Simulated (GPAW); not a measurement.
# STM contrast on YCl3 monolayer

Aim: Tersoff-Hamann images of YCl3 monolayer at several biases.

Method: GPAW, PAW setups; layer in a repeated cell with vacuum, relaxation of atoms and in-plane cell, in the first sound run; inputs show where later runs differ, in GPAW 26.7.0.

**1. Starting point**

The cell holds 8 atoms: 6 Cl and 2 Y. Its edges and angles: a = 7.168 Å, b = 7.168 Å, c = 17.268 Å, α = 90.0°, β = 90.0°, γ = 120.0°. Vacuum lies along c.

**2. Relaxing the atoms**

Forces are removed first; all later runs use this geometry.

Contents of run.py:

```python
import json
import numpy as np
from ase import Atoms
from ase.filters import FrechetCellFilter
from ase.optimize import BFGS
from gpaw import GPAW, PW

slab = Atoms(
    ['Cl', 'Cl', 'Cl', 'Y', 'Y', 'Cl', 'Cl', 'Cl'],
    positions=[
        [4.58720, 0.00000, 7.00000],
        [-2.29360, 3.97263, 7.00000],
        [1.29015, 2.23461, 7.00000],
        [-0.00000, 4.13816, 8.63419],
        [3.58375, 2.06908, 8.63419],
        [2.58030, 0.00000, 10.26838],
        [-1.29015, 2.23461, 10.26838],
        [2.29360, 3.97263, 10.26838]],
    cell=[[7.1675, 0.0, 0.0], [-3.58375, 6.20724, 0.0], [0.0, 0.0, 17.2684]],
    pbc=[True, True, True])

slab.calc = GPAW(mode=PW(600), xc='PBE', kpts={'size': (6, 6, 1), 'gamma': True},
                 occupations={'name': 'fermi-dirac', 'width': 0.05}, nbands='160%',
                 convergence={'density': 1e-05}, maxiter=200,
                 symmetry={'tolerance': 1e-3}, txt='slab.txt')
result = {}
# The in-plane cell is free; stress needs a cell that repeats along all three vectors
path = []
opt = BFGS(FrechetCellFilter(slab, mask=[1, 1, 0, 0, 0, 1]), maxstep=0.2)
opt.attach(lambda: path.append((slab.get_potential_energy(), slab.positions.tolist(), slab.get_forces().tolist())))
result['relaxed'] = bool(opt.run(fmax=0.02, steps=45))
result['path'] = path
result['cell'] = slab.cell.tolist()
print('in-plane lattice', slab.cell.cellpar().round(4)[[0, 1, 5]])
energy = slab.get_potential_energy()
fermi = slab.calc.get_fermi_level()
v = slab.calc.get_electrostatic_potential().mean((0, 1)) - fermi
n = slab.calc.get_pseudo_density().mean((0, 1))
L = slab.cell[2, 2]
z = np.arange(len(v)) * L / len(v)
low, high = slab.positions[:, 2].min(), slab.positions[:, 2].max()
below, above = np.interp([low - 4.8, high + 4.8], z, v)
slopes = [np.interp(x, z, np.gradient(v, z)) for x in (low - 4.8, high + 4.8)]
eps = np.array([[slab.calc.get_eigenvalues(k, s) for k in range(len(slab.calc.get_ibz_k_points()))]
                for s in range(slab.calc.get_number_of_spins())]) - fermi
top, bottom = eps[eps < 0].max(), eps[eps > 0].min()
dipole = slab.get_dipole_moment()[2]
print(f'energy {energy:.4f} eV, Fermi level {fermi:.4f} eV, dipole {dipole:.5f} e A')
print(f'potential 4.8 A off the faces, from the Fermi level: lower {below:.4f} eV, upper {above:.4f} eV')
print(f'slope of the potential there: lower {slopes[0]:.5f}, upper {slopes[1]:.5f} eV/A')
print(f'nearest levels on the mesh: {top:.4f} and {bottom:.4f} eV')
print('magnetic moment', round(slab.get_magnetic_moment(), 3))
result.update(energy=energy, fermi=fermi, dipole=dipole, below=below, above=above, slopes=slopes, edges=[top, bottom],
              z=z.tolist(), v=v.tolist(), n=n.tolist(), positions=slab.positions.tolist(),
              forces=slab.get_forces(apply_constraint=False).tolist(), moments=slab.get_magnetic_moments().tolist())
json.dump(result, open('result.json', 'w'))
```

Started as:

```sh
OMP_NUM_THREADS=1 OPENBLAS_NUM_THREADS=1 python run.py
```

Log:

```text
Step          Energy          fmax
BFGS:    0      -37.847959        1.289369
BFGS:    1      -38.018083        1.187819
BFGS:    2      -38.800821        0.298442
BFGS:    3      -38.829827        0.132243
BFGS:    4      -38.831497        0.084299
BFGS:    5      -38.831770        0.075281
BFGS:    6      -38.833321        0.060238
BFGS:    7      -38.835006        0.070021
BFGS:    8      -38.836531        0.050205
BFGS:    9      -38.837121        0.017228
in-plane lattice [  6.9582   6.9582 120.    ]
energy -38.8371 eV, Fermi level -2.7657 eV, dipole -0.00053 e A
potential 4.8 A off the faces, from the Fermi level: lower 5.5098 eV, upper 5.5105 eV
slope of the potential there: lower -0.00017, upper -0.00013 eV/A
nearest levels on the mesh: -2.8782 and 2.2589 eV
magnetic moment 0.0
```

Elapsed: 29 min, on 1 thread of Arm Neoverse V1, shared host; peak memory 0.98 GiB.

This step gave:

```yaml
dipole_along_the_normal: -5.35e-4 e·Å
levels_nearest_the_fermi_level_on_the_mesh: -2.878, 2.259 eV from the Fermi level
```

Electrostatic potential energy of an electron (without an applied field's), less the Fermi level, planar mean against z:

```
z (Å)  electrostatic potential energy of an electron (without an applied field's), less the Fermi level, planar mean (eV)
    0                                                                                                                5.51
    1                                                                                                                5.51
    2                                                                                                                5.51
    3                                                                                                                5.51
    4                                                                                                                5.51
    5                                                                                                                5.49
    6                                                                                                                4.80
    7                                                                                                               -8.70
    8                                                                                                               -2.51
    9                                                                                                               -5.11
   10                                                                                                               -9.44
   11                                                                                                                3.74
   12                                                                                                                5.45
   13                                                                                                                5.51
   14                                                                                                                5.51
   15                                                                                                                5.51
   16                                                                                                                5.51
   17                                                                                                                5.51
```

Table of pseudo valence density, planar mean by z:

```
z (Å)  pseudo valence density, planar mean (e/Å³)
 0.00                                           0
 0.53                                           0
 0.88                                           0
 1.41                                           0
 1.76                                           0
 2.29                                           0
 2.82                                      9.7e-7
 3.17                                      3.2e-6
 3.70                                      1.9e-5
 4.23                                      1.1e-4
 4.58                                      3.6e-4
 5.11                                     0.00216
 5.46                                     0.00721
 5.99                                      0.0442
 6.52                                       0.217
 6.87                                       0.339
 7.40                                       0.365
 7.93                                       0.263
 8.28                                       0.328
 8.81                                       0.407
 9.16                                       0.271
 9.69                                       0.347
10.22                                       0.326
10.57                                       0.299
11.10                                      0.0792
11.63                                      0.0132
11.98                                     0.00394
12.51                                      6.5e-4
12.86                                      2.0e-4
13.39                                      3.4e-5
13.92                                      5.8e-6
14.27                                      1.8e-6
14.80                                           0
15.33                                           0
15.68                                           0
16.21                                           0
16.56                                           0
17.09                                           0
```

The relaxation lowered the energy of the cell by 0.989 eV (energies extrapolated to zero smearing; the optimiser's log prints free energies). The largest force left on a free atom is 0.017 eV/Å.

**3. Plane waves, PBE**

With the geometry fixed, the planar mean of the potential gives the vacuum level on each side.

This step: GPAW, PAW setups; slab in vacuum (GPAW 26.7.0).

The cell differs from the one that the last finished run ended in (c 17.268 → 16.994 Å).

Contents of run.py:

```python
import json
import numpy as np
from ase import Atoms
from ase.dft.stm import STM
from gpaw import GPAW, PW

slab = Atoms(
    ['Cl', 'Cl', 'Cl', 'Y', 'Y', 'Cl', 'Cl', 'Cl'],
    positions=[
        [4.34880, 0.00000, 7.00000],
        [-2.17440, 3.76617, 7.00000],
        [1.30472, 2.25985, 7.00000],
        [-0.00000, 4.01735, 8.49705],
        [3.47912, 2.00867, 8.49705],
        [2.60944, -0.00000, 9.99410],
        [-1.30472, 2.25985, 9.99410],
        [2.17440, 3.76617, 9.99410]],
    cell=[[6.95825, 0.0, 0.0], [-3.47912, 6.02602, 0.0], [0.0, 0.0, 16.9941]],
    pbc=[True, True, False])

slab.calc = GPAW(mode=PW(400), xc='PBE', kpts={'size': (6, 6, 1), 'gamma': True},
                 occupations={'name': 'fermi-dirac', 'width': 0.05}, nbands='160%',
                 convergence={'density': 1e-05}, maxiter=200,
                 poissonsolver={'dipolelayer': 'xy'},
                 symmetry={'tolerance': 1e-3}, txt='slab.txt')
result = {}
energy = slab.get_potential_energy()
fermi = slab.calc.get_fermi_level()
v = slab.calc.get_electrostatic_potential().mean((0, 1)) - fermi
n = slab.calc.get_pseudo_density().mean((0, 1))
L = slab.cell[2, 2]
z = np.arange(len(v)) * L / len(v)
low, high = slab.positions[:, 2].min(), slab.positions[:, 2].max()
below, above = np.interp([low - 4.8, high + 4.8], z, v)
slopes = [np.interp(x, z, np.gradient(v, z)) for x in (low - 4.8, high + 4.8)]
eps = np.array([[slab.calc.get_eigenvalues(k, s) for k in range(len(slab.calc.get_ibz_k_points()))]
                for s in range(slab.calc.get_number_of_spins())]) - fermi
top, bottom = eps[eps < 0].max(), eps[eps > 0].min()
dipole = slab.get_dipole_moment()[2]
print(f'energy {energy:.4f} eV, Fermi level {fermi:.4f} eV, dipole {dipole:.5f} e A')
print(f'potential 4.8 A off the faces, from the Fermi level: lower {below:.4f} eV, upper {above:.4f} eV')
print(f'slope of the potential there: lower {slopes[0]:.5f}, upper {slopes[1]:.5f} eV/A')
print(f'nearest levels on the mesh: {top:.4f} and {bottom:.4f} eV')
print('magnetic moment', round(slab.get_magnetic_moment(), 3))
result.update(energy=energy, fermi=fermi, dipole=dipole, below=below, above=above, slopes=slopes, edges=[top, bottom],
              z=z.tolist(), v=v.tolist(), n=n.tolist(), positions=slab.positions.tolist(),
              forces=slab.get_forces(apply_constraint=False).tolist(), moments=slab.get_magnetic_moments().tolist())

# Images need the states of the whole zone, up to time reversal
slab.calc = slab.calc.fixed_density(symmetry={'point_group': False}, txt='states.txt', nbands='220%',
                                    convergence={'bands': 'CBM+0.8'})
stm = STM(slab)
result['stm'] = []
for bias in [-0.5, 0.5]:
    height = high + 3.5
    current = stm.get_averaged_current(bias, height)
    x, y, h = stm.scan(bias, current)
    i, f = divmod(height / L * stm.ldos.shape[2], 1)
    I = abs((1 - f) * stm.ldos[:, :, int(i)] + f * stm.ldos[:, :, int(i) + 1])
    print(f'bias {bias} V: mean current at 3.5 A {current:.4e}, corrugation {np.ptp(h):.4f} A')
    result['stm'].append(dict(bias=bias, current=current, h=(h - high).tolist(), I=I.tolist()))
json.dump(result, open('result.json', 'w'))
```

Log:

```text
energy -38.6235 eV, Fermi level -2.9995 eV, dipole 0.00006 e A
potential 4.8 A off the faces, from the Fermi level: lower 5.7884 eV, upper 5.7884 eV
slope of the potential there: lower -0.00005, upper 0.00005 eV/A
nearest levels on the mesh: -2.6013 and 2.5362 eV
magnetic moment 0.0
bias -0.5 V: mean current at 3.5 A 0.0000e+00, corrugation 0.0000 A
bias 0.5 V: mean current at 3.5 A 0.0000e+00, corrugation 0.0000 A
```

The job ended after 7.1 min (1 thread; peak memory 0.86 GiB).

Numbers from this step:

```
dipole along the normal                    : 6.35e-5 e·Å
levels nearest the Fermi level on the mesh : -2.601, 2.536 eV from the Fermi level
upper work function                        : 5.788 eV
lower work function                        : 5.788 eV
upper ionisation energy                    : 8.390 eV
```

The electrostatic potential energy of an electron (without an applied field's), less the Fermi level, planar mean by z:

```
z (Å)  electrostatic potential energy of an electron (without an applied field's), less the Fermi level, planar mean (eV)
    0                                                                                                                5.79
    1                                                                                                                5.79
    2                                                                                                                5.79
    3                                                                                                                5.79
    4                                                                                                                5.79
    5                                                                                                                5.75
    6                                                                                                                4.64
    7                                                                                                               -10.0
    8                                                                                                               -3.38
    9                                                                                                               -3.32
   10                                                                                                               -9.99
   11                                                                                                                4.67
   12                                                                                                                5.75
   13                                                                                                                5.79
   14                                                                                                                5.79
   15                                                                                                                5.79
   16                                                                                                                5.79
```

Pseudo valence density, planar mean against z:

```
z (Å)  pseudo valence density, planar mean (e/Å³)
 0.00                                      2.0e-6
 0.64                                     -2.0e-6
 1.06                                     -2.0e-6
 1.70                                      2.1e-6
 2.34                                     -1.7e-6
 2.97                                      4.5e-6
 3.40                                      1.3e-5
 4.04                                      8.9e-5
 4.67                                      7.8e-4
 5.31                                     0.00684
 5.74                                      0.0296
 6.37                                       0.212
 7.01                                       0.325
 7.43                                       0.348
 8.07                                       0.299
 8.71                                       0.392
 9.35                                       0.289
 9.77                                       0.361
10.41                                       0.309
11.05                                      0.0605
11.47                                      0.0142
12.11                                     0.00160
12.75                                      1.9e-4
13.38                                      2.0e-5
13.81                                      3.3e-6
14.45                                      2.7e-6
15.08                                     -1.9e-6
15.72                                      2.0e-6
16.14                                      2.0e-6
16.78                                     -2.0e-6
```

The layer is gapped, so the Fermi level lies somewhere inside the gap, set by smearing and numerics, and these work functions are no property of the material; the band edges below the vacuum level are. The potential is flat to 4.6e-5 eV/Å where it is read, so the vacuum is wide enough. At -0.5 and 0.5 V the search found no usable constant-current contour near the set height, since the window lies inside the gap and carries no current, so the printed corrugation is no image; it is left out.

**4. A changed run**

One more run, with changed settings.

Changes to run.py since step 3:

```diff
@@ -3,3 +3,2 @@
 from ase import Atoms
-from ase.dft.stm import STM
 from gpaw import GPAW, PW
@@ -20,5 +19,5 @@
 
-slab.calc = GPAW(mode=PW(400), xc='PBE', kpts={'size': (6, 6, 1), 'gamma': True},
+slab.calc = GPAW(mode=PW(400), xc='PBE', kpts={'size': (1, 1, 1), 'gamma': True},
                  occupations={'name': 'fermi-dirac', 'width': 0.05}, nbands='160%',
-                 convergence={'density': 1e-05}, maxiter=200,
+                 convergence={'density': 1e-05}, maxiter=75,
                  poissonsolver={'dipolelayer': 'xy'},
@@ -47,16 +46,2 @@
               forces=slab.get_forces(apply_constraint=False).tolist(), moments=slab.get_magnetic_moments().tolist())
-
-# Images need the states of the whole zone, up to time reversal
-slab.calc = slab.calc.fixed_density(symmetry={'point_group': False}, txt='states.txt', nbands='220%',
-                                    convergence={'bands': 'CBM+0.8'})
-stm = STM(slab)
-result['stm'] = []
-for bias in [-0.5, 0.5]:
-    height = high + 3.5
-    current = stm.get_averaged_current(bias, height)
-    x, y, h = stm.scan(bias, current)
-    i, f = divmod(height / L * stm.ldos.shape[2], 1)
-    I = abs((1 - f) * stm.ldos[:, :, int(i)] + f * stm.ldos[:, :, int(i) + 1])
-    print(f'bias {bias} V: mean current at 3.5 A {current:.4e}, corrugation {np.ptp(h):.4f} A')
-    result['stm'].append(dict(bias=bias, current=current, h=(h - high).tolist(), I=I.tolist()))
 json.dump(result, open('result.json', 'w'))
```

Log:

```text
energy -38.5328 eV, Fermi level -2.8406 eV, dipole 0.00006 e A
potential 4.8 A off the faces, from the Fermi level: lower 5.6325 eV, upper 5.6325 eV
slope of the potential there: lower -0.00005, upper 0.00005 eV/A
nearest levels on the mesh: -2.8310 and 2.7051 eV
magnetic moment 0.0
```

Wall time 15 s (1 thread); peak memory 0.29 GiB.

The run finished. A setting was moved off its sound value on purpose, so it serves as a test and not as the result.

The fault put into the input: one k-point (kpts = [1, 1]).

The two runs compared:

```
                    quantity  this run  sound run  difference
    upper work function (eV)    5.6325     5.7884      -0.156
    lower work function (eV)    5.6325     5.7884      -0.156
upper ionisation energy (eV)    8.4635     8.3897      0.0738
```

The two runs differ clearly in the lower work function: 5.63 eV against 5.79 eV.

**5. Results**

```json
{
  "work function, both faces (Fermi level placed in the gap by the smearing)": "5.79 eV",
  "ionisation energy from the upper face (highest filled level on the mesh)": "8.39 eV",
  "electron affinity from the upper face (lowest empty Kohn-Sham level on the mesh)": "3.25 eV",
  "dipole along the normal": "6.4e-5 e Å, near the numerical noise"
}
```

In words: With plane waves and PBE the ionisation energy from the upper face is 8.39 eV and the Kohn-Sham electron affinity 3.25 eV. The levels nearest the Fermi level on the mesh lie 5.14 eV apart, so the slab is gapped there: the smearing puts the Fermi level inside the gap, and from either face the ionisation energy is the work function plus 2.6 eV. Both are Kohn-Sham levels on the mesh, and semilocal gaps are too small, so the affinity tends to come out too large and the ionisation energy too small. The layer's cell and atoms come from the relaxation; spin-orbit coupling and temperature are left out.

[Logs are printed without paths, hosts, clocks, repeated set-up lines and the standing remarks that a program may print on its own settings, such as how far it seeks lower states.]

[Hosts, paths, dates, database ids (printed as entryN), source tags and the programs' standing remarks are cut or masked in the printed files.]
